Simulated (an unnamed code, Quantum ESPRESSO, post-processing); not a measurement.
# Thickness dependence of 1T-MgF2, part 7 of 7

Wanted: polarisability and band edges of 1T-MgF2, layer by layer.

Quantum ESPRESSO 7.5; plane-wave DFT, RPBE, GBRV ultrasoft pseudopotentials made under PBE; geometry by the unnamed code with PAW datasets.

So far. Step 13 (Potential by pp.x, 2 layers): The slope in the vacuum is 0.100 eV/Å for an applied 0.10 V/Å, as it should be. Step 20 (Electrostatic potential, 3 layers): The slope in the vacuum is 0.100 eV/Å for an applied 0.10 V/Å, as it should be.

## Step 21: Band structure, 3 layers: no field

The input, n3.f0.bands.in:

```
&control
  prefix = 'n3.f0.bands'
  outdir = './out'
  pseudo_dir = './pseudo'
  calculation = 'bands'
  tefield = .true.
  dipfield = .true.
/
&system
  ibrav = 0
  nat = 9
  ntyp = 2
  ecutwfc = 40
  ecutrho = 200
  input_dft = 'rpbe'
  occupations = 'smearing'
  smearing = 'fd'
  degauss = 0.004
  edir = 3
  emaxpos = 0.97
  eopreg = 0.04
  eamp = 0.0
  nbnd = 40
/
&electrons
  conv_thr = 1e-07
  mixing_beta = 0.4
  electron_maxstep = 120
  mixing_mode = 'local-TF'
/
ATOMIC_SPECIES
  F   18.9984  f_pbe_v1.4.uspp.F.UPF
  Mg  24.3050  mg_pbe_v1.4.uspp.F.UPF
CELL_PARAMETERS angstrom
  3.09422394113846 -0.00000000000000 -0.00000000000000
  -1.54711197056923 2.67967653802391 0.00000000000000
  -0.00000000000000 0.00000000000000 28.96656314600000
ATOMIC_POSITIONS crystal
  F   0.666666666667 0.333333333333 0.314430060458
  Mg  0.000000000000 0.000000000000 0.347111995314
  F   0.333333333333 0.666666666667 0.379620936436
  F   0.666666666667 0.333333333333 0.467490677370
  Mg  -0.000000000000 0.000000000000 0.499999937532
  F   0.333333333333 0.666666666667 0.532509209230
  F   0.666666666667 0.333333333333 0.620379126484
  Mg  -0.000000000000 0.000000000000 0.652888058147
  F   0.333333333333 0.666666666667 0.685569999029
K_POINTS crystal_b
4
  0.0000000000 0.0000000000 0.0000000000 12
  0.5000000000 0.0000000000 0.0000000000 12
  0.3333333333 0.3333333333 0.0000000000 12
  0.0000000000 0.0000000000 0.0000000000 1
```

On the command line:

```sh
$ cp -r out/n3.f0.save out/n3.f0.bands.save
$ cp out/n3.f0.xml out/n3.f0.bands.xml
$ OMP_NUM_THREADS=1 mpirun -n 4 pw.x -nk 4 -in n3.f0.bands.in > n3.f0.bands.out
```

Output:

```text
[banner, memory and clock lines left out]
Program PWSCF v.7.5 starts

          URL

     Presently no symmetry can be used with electric field

     IMPORTANT: XC functional enforced from input :
     Exchange-correlation= RPBE
                           (   1   4  44   4   0   0   0)
     Any further DFT definition will be discarded
     Please, verify this is what you really want

     Atomic positions and unit cell read from directory:
     ./out/n3.f0.bands.save/

     G-vector sticks info

     bravais-lattice index     =            0
     lattice parameter (alat)  =       5.8472  a.u.
     unit-cell volume          =    1620.7935 (a.u.)^3
     number of atoms/cell      =            9
     number of atomic types    =            2
     number of electrons       =        72.00
     number of Kohn-Sham states=           40
     kinetic-energy cutoff     =      40.0000  Ry
     charge density cutoff     =     200.0000  Ry
     Exchange-correlation= RPBE
                           (   1   4  44   4   0   0   0)

     celldm(1)=   5.847236  celldm(2)=   0.000000  celldm(3)=   0.000000
     celldm(4)=   0.000000  celldm(5)=   0.000000  celldm(6)=   0.000000

     crystal axes: (cart. coord. in units of alat)
               a(1) = (   1.000000  -0.000000  -0.000000 )
               a(2) = (  -0.500000   0.866025   0.000000 )
               a(3) = (  -0.000000   0.000000   9.361495 )

     reciprocal axes: (cart. coord. in units 2 pi/alat)
               b(1) = (  1.000000  0.577350  0.000000 )
               b(2) = (  0.000000  1.154701  0.000000 )
               b(3) = (  0.000000  0.000000  0.106821 )

     PseudoPot. # 1 for F  read from file:
     ./pseudo/f_pbe_v1.4.uspp.F.UPF
     Pseudo is Ultrasoft, Zval =  7.0
     Generated by new atomic code, or converted to UPF format
     Using radial grid of  799 points,  4 beta functions with:
                l(1) =   0
                l(2) =   0
                l(3) =   1
                l(4) =   1
     Q(r) pseudized with  8 coefficients,  rinner =    0.950   0.950   0.950

     PseudoPot. # 2 for Mg read from file:
     ./pseudo/mg_pbe_v1.4.uspp.F.UPF
     Pseudo is Ultrasoft, Zval = 10.0
     Generated by new atomic code, or converted to UPF format
     Using radial grid of  821 points,  7 beta functions with:
                l(1) =   0
                l(2) =   0
                l(3) =   0
                l(4) =   1
                l(5) =   1
                l(6) =   2
                l(7) =   2
     Q(r) pseudized with  8 coefficients,  rinner =    1.200   1.200   1.200
                                                       1.200   1.200

     atomic species   valence    mass     pseudopotential
     F                 7.00    18.99840     F ( 1.00)
     Mg               10.00    24.30500     Mg( 1.00)

     No symmetry found

   Cartesian axes

     site n.     atom                  positions (alat units)
         1        F      tau(   1) = (   0.5000000   0.2886751   2.9435356  )
         2        Mg     tau(   2) = (   0.0000000   0.0000000   3.2494873  )
         3        F      tau(   3) = (  -0.0000000   0.5773503   3.5538196  )
         4        F      tau(   4) = (   0.5000000   0.2886751   4.3764118  )
         5        Mg     tau(   5) = (  -0.0000000   0.0000000   4.6807471  )
         6        F      tau(   6) = (  -0.0000000   0.5773503   4.9850825  )
         7        F      tau(   7) = (   0.5000000   0.2886751   5.8076763  )
         8        Mg     tau(   8) = (  -0.0000000   0.0000000   6.1120085  )
         9        F      tau(   9) = (  -0.0000000   0.5773503   6.4179604  )

     number of k points=    37  Fermi-Dirac smearing, width (Ry)=  0.0040
                       cart. coord. in units 2pi/alat
        k(    1) = (   0.0000000   0.0000000   0.0000000), wk =   0.0540541
        k(    2) = (   0.0416667   0.0240563   0.0000000), wk =   0.0540541
        k(    3) = (   0.0833333   0.0481125   0.0000000), wk =   0.0540541
        k(    4) = (   0.1250000   0.0721688   0.0000000), wk =   0.0540541
        k(    5) = (   0.1666667   0.0962250   0.0000000), wk =   0.0540541
        k(    6) = (   0.2083333   0.1202813   0.0000000), wk =   0.0540541
        k(    7) = (   0.2500000   0.1443376   0.0000000), wk =   0.0540541
        k(    8) = (   0.2916667   0.1683938   0.0000000), wk =   0.0540541
        k(    9) = (   0.3333333   0.1924501   0.0000000), wk =   0.0540541
        k(   10) = (   0.3750000   0.2165064   0.0000000), wk =   0.0540541
        k(   11) = (   0.4166667   0.2405626   0.0000000), wk =   0.0540541
        k(   12) = (   0.4583333   0.2646189   0.0000000), wk =   0.0540541
        k(   13) = (   0.5000000   0.2886751   0.0000000), wk =   0.0540541
        k(   14) = (   0.4861111   0.3127314   0.0000000), wk =   0.0540541
        k(   15) = (   0.4722222   0.3367877   0.0000000), wk =   0.0540541
        k(   16) = (   0.4583333   0.3608439   0.0000000), wk =   0.0540541
        k(   17) = (   0.4444444   0.3849002   0.0000000), wk =   0.0540541
        k(   18) = (   0.4305556   0.4089564   0.0000000), wk =   0.0540541
        k(   19) = (   0.4166667   0.4330127   0.0000000), wk =   0.0540541
        k(   20) = (   0.4027778   0.4570690   0.0000000), wk =   0.0540541
        k(   21) = (   0.3888889   0.4811252   0.0000000), wk =   0.0540541
        k(   22) = (   0.3750000   0.5051815   0.0000000), wk =   0.0540541
        k(   23) = (   0.3611111   0.5292377   0.0000000), wk =   0.0540541
        k(   24) = (   0.3472222   0.5532940   0.0000000), wk =   0.0540541
        k(   25) = (   0.3333333   0.5773503   0.0000000), wk =   0.0540541
        k(   26) = (   0.3055556   0.5292377   0.0000000), wk =   0.0540541
        k(   27) = (   0.2777778   0.4811252   0.0000000), wk =   0.0540541
        k(   28) = (   0.2500000   0.4330127   0.0000000), wk =   0.0540541
        k(   29) = (   0.2222222   0.3849002   0.0000000), wk =   0.0540541
        k(   30) = (   0.1944444   0.3367877   0.0000000), wk =   0.0540541
        k(   31) = (   0.1666667   0.2886751   0.0000000), wk =   0.0540541
        k(   32) = (   0.1388889   0.2405626   0.0000000), wk =   0.0540541
        k(   33) = (   0.1111111   0.1924501   0.0000000), wk =   0.0540541
        k(   34) = (   0.0833333   0.1443376   0.0000000), wk =   0.0540541
        k(   35) = (   0.0555556   0.0962250   0.0000000), wk =   0.0540541
        k(   36) = (   0.0277778   0.0481125   0.0000000), wk =   0.0540541
        k(   37) = (   0.0000000   0.0000000   0.0000000), wk =   0.0540541

     Dense  grid:    77425 G-vectors     FFT dimensions: (  27,  27, 250)

     Smooth grid:    55523 G-vectors     FFT dimensions: (  24,  24, 225)

[...]
-24.3655 -24.3649  -7.5166  -7.4744  -7.4681  -7.1629  -7.0299  -6.9201
    -6.7014  -6.6815  -6.6640  -5.8479  -5.7595  -5.7000  -5.4286  -5.2755
    -5.1488  -5.1302  -5.0487  -5.0045   8.2189   8.3958   8.5382   8.6457

          k = 0.3889 0.4811 0.0000 (  6948 PWs)   bands (ev):

   -75.8476 -75.8311 -75.8311 -42.6257 -42.6174 -42.6097 -42.6096 -42.6058
   -42.5992 -42.5992 -42.5898 -42.5898 -24.4977 -24.4759 -24.4721 -24.3990
   -24.3696 -24.3693  -7.4588  -7.4198  -7.4184  -7.1485  -7.0191  -6.9109
    -6.7968  -6.7742  -6.7479  -5.9040  -5.8090  -5.7410  -5.4037  -5.2507
    -5.1600  -5.1111  -5.0507  -4.9973   8.2916   8.4940   8.7035   8.8221

          k = 0.3750 0.5052 0.0000 (  6946 PWs)   bands (ev):

   -75.8475 -75.8310 -75.8310 -42.6237 -42.6173 -42.6087 -42.6076 -42.6076
   -42.5991 -42.5991 -42.5927 -42.5927 -24.4840 -24.4642 -24.4613 -24.4054
   -24.3750 -24.3749  -7.4022  -7.3654  -7.3590  -7.1381  -7.0123  -6.9057
    -6.8931  -6.8619  -6.8201  -5.9517  -5.8512  -5.7770  -5.3753  -5.2278
    -5.1744  -5.0973  -5.0536  -4.9952   8.3631   8.5857   8.8758   8.9858

          k = 0.3611 0.5292 0.0000 (  6934 PWs)   bands (ev):

   -75.8475 -75.8310 -75.8310 -42.6215 -42.6173 -42.6115 -42.6054 -42.6054
   -42.5990 -42.5990 -42.5955 -42.5955 -24.4695 -24.4526 -24.4506 -24.4140
   -24.3815 -24.3815  -7.3569  -7.3006  -7.2995  -7.1335  -7.0116  -6.9851
    -6.9422  -6.9022  -6.8756  -5.9878  -5.8832  -5.8047  -5.3440  -5.2198
    -5.1793  -5.0968  -5.0495  -4.9985   8.4301   8.6683   9.0495   9.1077

          k = 0.3472 0.5533 0.0000 (  6944 PWs)   bands (ev):

   -75.8475 -75.8310 -75.8310 -42.6191 -42.6173 -42.6142 -42.6031 -42.6031
   -42.5990 -42.5990 -42.5982 -42.5982 -24.4544 -24.4427 -24.4416 -24.4252
   -24.3879 -24.3879  -7.3286  -7.2483  -7.2273  -7.1359  -7.0728  -7.0131
    -7.0000  -6.9082  -6.9062  -6.0102  -5.9030  -5.8221  -5.3101  -5.2410
    -5.1603  -5.1113  -5.0366  -5.0071   8.4852   8.7342   9.2059   9.2185

          k = 0.3333 0.5774 0.0000 (  6918 PWs)   bands (ev):

   -75.8474 -75.8310 -75.8310 -42.6173 -42.6167 -42.6167 -42.6008 -42.6008
   -42.6007 -42.6007 -42.5990 -42.5990 -24.4392 -24.4392 -24.4376 -24.4376
   -24.3911 -24.3911  -7.3195  -7.2260  -7.1557  -7.1430  -7.1430  -7.0191
    -7.0191  -6.9136  -6.9136  -6.0176  -5.9096  -5.8278  -5.2742  -5.2742
    -5.1346  -5.1346  -5.0208  -5.0208   8.5108   8.7639   9.2618   9.3669

          k = 0.3056 0.5292 0.0000 (  6952 PWs)   bands (ev):

   -75.8475 -75.8310 -75.8310 -42.6208 -42.6175 -42.6118 -42.6048 -42.6048
   -42.5993 -42.5993 -42.5958 -42.5958 -24.4760 -24.4577 -24.4555 -24.4088
   -24.3774 -24.3774  -7.3395  -7.2745  -7.2683  -7.1649  -7.0482  -6.9770
    -6.9578  -6.9075  -6.8511  -5.9903  -5.8853  -5.8064  -5.3580  -5.2144
    -5.1812  -5.0886  -5.0546  -4.9892   8.3184   8.5455   8.8924   9.0791

          k = 0.2778 0.4811 0.0000 (  6944 PWs)   bands (ev):

   -75.8476 -75.8311 -75.8311 -42.6231 -42.6180 -42.6071 -42.6071 -42.6069
   -42.5997 -42.5997 -42.5909 -42.5909 -24.5256 -24.5010 -24.4964 -24.3807
   -24.3524 -24.3515  -7.3589  -7.3270  -7.3169  -7.1900  -7.0682  -6.9663
    -6.8122  -6.7756  -6.7411  -5.9198  -5.8226  -5.7510  -5.4568  -5.2859
    -5.1317  -5.1079  -5.0160  -4.9608   7.7623   7.9339   8.2306   8.5581

          k = 0.2500 0.4330 0.0000 (  6956 PWs)   bands (ev):

   -75.8479 -75.8314 -75.8314 -42.6234 -42.6188 -42.6073 -42.6073 -42.6022
   -42.6005 -42.6005 -42.5862 -42.5862 -24.5873 -24.5582 -24.5506 -24.3564
   -24.3273 -24.3240  -7.3530  -7.3109  -7.3092  -7.1953  -7.0708  -6.9641
    -6.6518  -6.6312  -6.6234  -5.8250  -5.7383  -5.6764  -5.5607  -5.3776
    -5.2049  -5.0221  -4.9620  -4.9379   7.0708   7.2053   7.5087   7.9297

          k = 0.2222 0.3849 0.0000 (  6956 PWs)   bands (ev):

   -75.8483 -75.8318 -75.8318 -42.6214 -42.6198 -42.6054 -42.6054 -42.6015
   -42.6015 -42.5978 -42.5819 -42.5819 -24.6592 -24.6260 -24.6151 -24.3364
   -24.3047 -24.2980  -7.3021  -7.2494  -7.2356  -7.1652  -7.0394  -6.9285
    -6.5285  -6.4970  -6.4925  -5.7222  -5.6602  -5.6429  -5.5957  -5.4700
    -5.2853  -4.9385  -4.9223  -4.9123   6.3501   6.4724   6.8049   7.2905

          k = 0.1944 0.3368 0.0000 (  6954 PWs)   bands (ev):

   -75.8487 -75.8322 -75.8322 -42.6211 -42.6174 -42.6029 -42.6029 -42.6014
   -42.6014 -42.5939 -42.5780 -42.5780 -24.7382 -24.7011 -24.6869 -24.3209
   -24.2858 -24.2751  -7.2062  -7.1538  -7.1229  -7.0866  -6.9643  -6.8521
    -6.4439  -6.3785  -6.3576  -5.7283  -5.6227  -5.5575  -5.5575  -5.5115
    -5.3639  -4.9205  -4.8719  -4.8594   5.6427   5.7729   6.1420   6.6808

          k = 0.1667 0.2887 0.0000 (  6932 PWs)   bands (ev):

   -75.8492 -75.8327 -75.8327 -42.6227 -42.6117 -42.6044 -42.6044 -42.5957
   -42.5957 -42.5905 -42.5746 -42.5746 -24.8203 -24.7796 -24.7623 -24.3097
   -24.2708 -24.2561  -7.0826  -7.0504  -7.0086  -6.9513  -6.8367  -6.7343
    -6.3696  -6.2750  -6.2383  -5.7602  -5.6136  -5.5335  -5.4820  -5.4426
    -5.4272  -4.9329  -4.8458  -4.7944   4.9690   5.1225   5.5324   6.1203

          k = 0.1389 0.2406 0.0000 (  6902 PWs)   bands (ev):

   -75.8498 -75.8333 -75.8333 -42.6242 -42.6059 -42.6059 -42.6050 -42.5890
   -42.5890 -42.5877 -42.5718 -42.5718 -24.9007 -24.8568 -24.8368 -24.3023
   -24.2598 -24.2411  -6.9748  -6.9531  -6.9134  -6.7788  -6.6629  -6.5814
    -6.2751  -6.1782  -6.1350  -5.7468  -5.6352  -5.4825  -5.4585  -5.4042
    -5.3820  -4.9657  -4.8393  -4.7475   4.3418   4.5302   4.9865   5.6237

          k = 0.1111 0.1925 0.0000 (  6862 PWs)   bands (ev):

   -75.8503 -75.8338 -75.8338 -42.6258 -42.6075 -42.6075 -42.5980 -42.5854
   -42.5820 -42.5820 -42.5696 -42.5695 -24.9747 -24.9281 -24.9057 -24.2979
   -24.2522 -24.2299  -6.9510  -6.8814  -6.8036  -6.5836  -6.4669  -6.4093
    -6.1538  -6.0818  -6.0465  -5.6854  -5.6099  -5.4911  -5.3988  -5.3519
    -5.3332  -5.0230  -4.8566  -4.7225   3.7753   4.0054   4.5132   5.2032

          k = 0.0833 0.1443 0.0000 (  6862 PWs)   bands (ev):

   -75.8508 -75.8343 -75.8343 -42.6272 -42.6089 -42.6089 -42.5915 -42.5837
   -42.5755 -42.5755 -42.5678 -42.5678 -25.0377 -24.9890 -24.9646 -24.2958
   -24.2473 -24.2221  -6.9743  -6.8460  -6.7127  -6.3738  -6.2690  -6.2375
    -6.0472  -5.9973  -5.9753  -5.5737  -5.5335  -5.4579  -5.3542  -5.3120
    -5.2970  -5.1066  -4.8996  -4.7208   3.2896   3.5622   4.1221   4.8679

          k = 0.0556 0.0962 0.0000 (  6855 PWs)   bands (ev):

   -75.8512 -75.8347 -75.8347 -42.6283 -42.6100 -42.6099 -42.5862 -42.5825
   -42.5703 -42.5703 -42.5666 -42.5666 -25.0858 -25.0355 -25.0098 -24.2950
   -24.2444 -24.2170  -7.0083  -6.8373  -6.6556  -6.1640  -6.0894  -6.0857
    -5.9826  -5.9415  -5.9269  -5.4403  -5.4277  -5.3853  -5.3236  -5.2852
    -5.2735  -5.2109  -4.9644  -4.7379   2.9110   3.2205   3.8257   4.6245

          k = 0.0278 0.0481 0.0000 (  6873 PWs)   bands (ev):

   -75.8514 -75.8349 -75.8349 -42.6290 -42.6106 -42.6106 -42.5827 -42.5818
   -42.5669 -42.5668 -42.5659 -42.5659 -25.1159 -25.0647 -25.0381 -24.2949
   -24.2430 -24.2142  -7.0345  -6.8395  -6.6273  -5.9901  -5.9699  -5.9575
    -5.9500  -5.9130  -5.9010  -5.3736  -5.3412  -5.3056  -5.2975  -5.2854
    -5.2708  -5.2597  -5.0367  -4.7622   2.6678   3.0028   3.6391   4.4770

          k = 0.0000 0.0000 0.0000 (  6885 PWs)   bands (ev):

   -75.8515 -75.8350 -75.8350 -42.6292 -42.6109 -42.6109 -42.5815 -42.5815
   -42.5657 -42.5657 -42.5657 -42.5657 -25.1262 -25.0746 -25.0478 -24.2949
   -24.2426 -24.2133  -7.0442  -6.8415  -6.6190  -5.9426  -5.9426  -5.9046
    -5.9046  -5.8931  -5.8931  -5.4135  -5.3013  -5.3013  -5.2666  -5.2666
    -5.2563  -5.2563  -5.0758  -4.7741   2.5837   2.9277   3.5751   4.4276

     XML data file, pseudopotentials, collected wavefunctions

Note: The following floating-point exceptions are signalling: IEEE_UNDERFLOW_FLAG
Note: The following floating-point exceptions are signalling: IEEE_UNDERFLOW_FLAG
Note: The following floating-point exceptions are signalling: IEEE_UNDERFLOW_FLAG
Note: The following floating-point exceptions are signalling: IEEE_UNDERFLOW_FLAG
[key lines of the parts left out:]
Dipole field          0.0000 Ry au,
```

This step gave:

| Quantity | Value |
| --- | --- |
| dipole along the normal | 0 e·Å |
| valence top, on the run's zero | -4.720 eV |
| conduction bottom, on the run's zero | 2.584 eV |
| gap by band count | 7.303 eV |

Band numbers count within the set of bands kept for display. Electronic bands along the path, in eV, zero at the highest filled level of the SCF mesh; v1 is the highest filled band, c1 the lowest empty one:

```
  point     v4     v3     v2     v1
      Γ  -0.54  -0.54  -0.36  -0.05
halfway  -0.62  -0.26  -0.13  -0.04
      M  -0.54  -0.44  -0.37  -0.37
halfway  -0.43  -0.42  -0.33  -0.30
      K  -0.41  -0.41  -0.30  -0.30
halfway  -0.71  -0.21  -0.13  -0.07
      Γ  -0.54  -0.54  -0.36  -0.05
```

## Step 22: Polarisability from the dipole between 0 and 0.1 V/A, 3 layers

Numbers from this step:

| Property | Result |
| --- | --- |
| polarisability a cell | 3.948 Å³ |
| sheet polarisability 4πα/A | 5.984 Å |

Change of the potential energy, second field less first against z:

z (Å), change of the potential energy, second field less first (eV) and a bar from the least value:
```
        0      -0.57 #######
        1      -1.05 
        2      -0.95 #
        3      -0.85 ###
        4      -0.75 ####
        5      -0.65 ######
        6      -0.55 #######
        7      -0.45 #########
        8      -0.36 ##########
        9      -0.29 ###########
       10      -0.25 ###########
       11      -0.20 ############
       12      -0.14 #############
       13      -0.07 ##############
       14      -0.02 ###############
       15       0.02 ###############
       16       0.07 ################
       17       0.15 #################
       18       0.21 ##################
       19       0.25 ###################
       20       0.29 ###################
       21       0.36 ####################
       22       0.45 #####################
       23       0.55 #######################
       24       0.65 ########################
       25       0.75 ##########################
       26       0.85 ###########################
       27       0.95 #############################
       28       1.05 ##############################
```

## Step 23: The series side by side

All levels:

```
   level  sheet polarisability (Å)  gap without a field (eV)  vacuum over the valence top of the mesh (eV)
 1 layer                     2.034                     7.542                                         9.641
2 layers                     4.014                      7.39                                         9.586
3 layers                     5.984                     7.303                                         9.536
```

## Step 24: By hand

From 2 to 3 layers, over the growth of the distance between the outermost mean planes: (5.984 − 4.014) Å / 4.415 Å = 0.446 = 1 − 1/ε, so ε = 1.8.

## Step 25: What came out

| Quantity | Value |
| --- | --- |
| 4πα/A of 1 layer | 2.03 Å |
| gap along the path, 1 layer | 7.54 eV |
| Kohn-Sham ionisation potential, 1 layer | 9.64 eV |
| 4πα/A of 2 layers | 4.01 Å |
| gap along the path, 2 layers | 7.39 eV |
| Kohn-Sham ionisation potential, 2 layers | 9.58 eV |
| 4πα/A of 3 layers | 5.98 Å |
| gap along the path, 3 layers | 7.30 eV |
| Kohn-Sham ionisation potential, 3 layers | 9.54 eV |

What this shows: The sheet polarisability 4πα/A grows as 2.03, 4.01 and 5.98 Å for 1, 2 and 3 layers (RPBE, GBRV ultrasoft (made under PBE)). The last layer adds 4.42 Å between the outermost mean planes and 1.97 Å of 4πα/A; 1 − 1/ε = 0.446 gives ε = 1.8 along the normal for the stacked crystal at this spacing. The gap runs 7.54, 7.39 and 7.30 eV, falling with each layer as bands that reach between the layers split. The single layer was relaxed under plain PBE (a = 3.109 Å), the stacks with a dispersion correction (a = 3.095 Å for two layers), so the first step mixes stacking with a strain of -0.4 %. The nearest atoms of neighbouring layers lie 3.11 Å apart. One stacking was chosen. The ions are clamped in the field. Semilocal gaps are too small and shrink less with thickness than quasiparticle gaps, which also feel the screening by neighbours.

[Logs are printed without paths, hosts, clocks, repeated set-up lines and the standing remarks that a program may print on its own settings, such as how far it seeks lower states.]

[Hosts, paths, dates, database ids (printed as entryN), source tags and the programs' standing remarks are cut or masked in the printed files.]

[Maps of the electrostatic potential energy from the unnamed code leave out the sawtooth potential of an applied field or a dipole correction, so their vacuum need not be flat; planar profiles and work functions include it.]
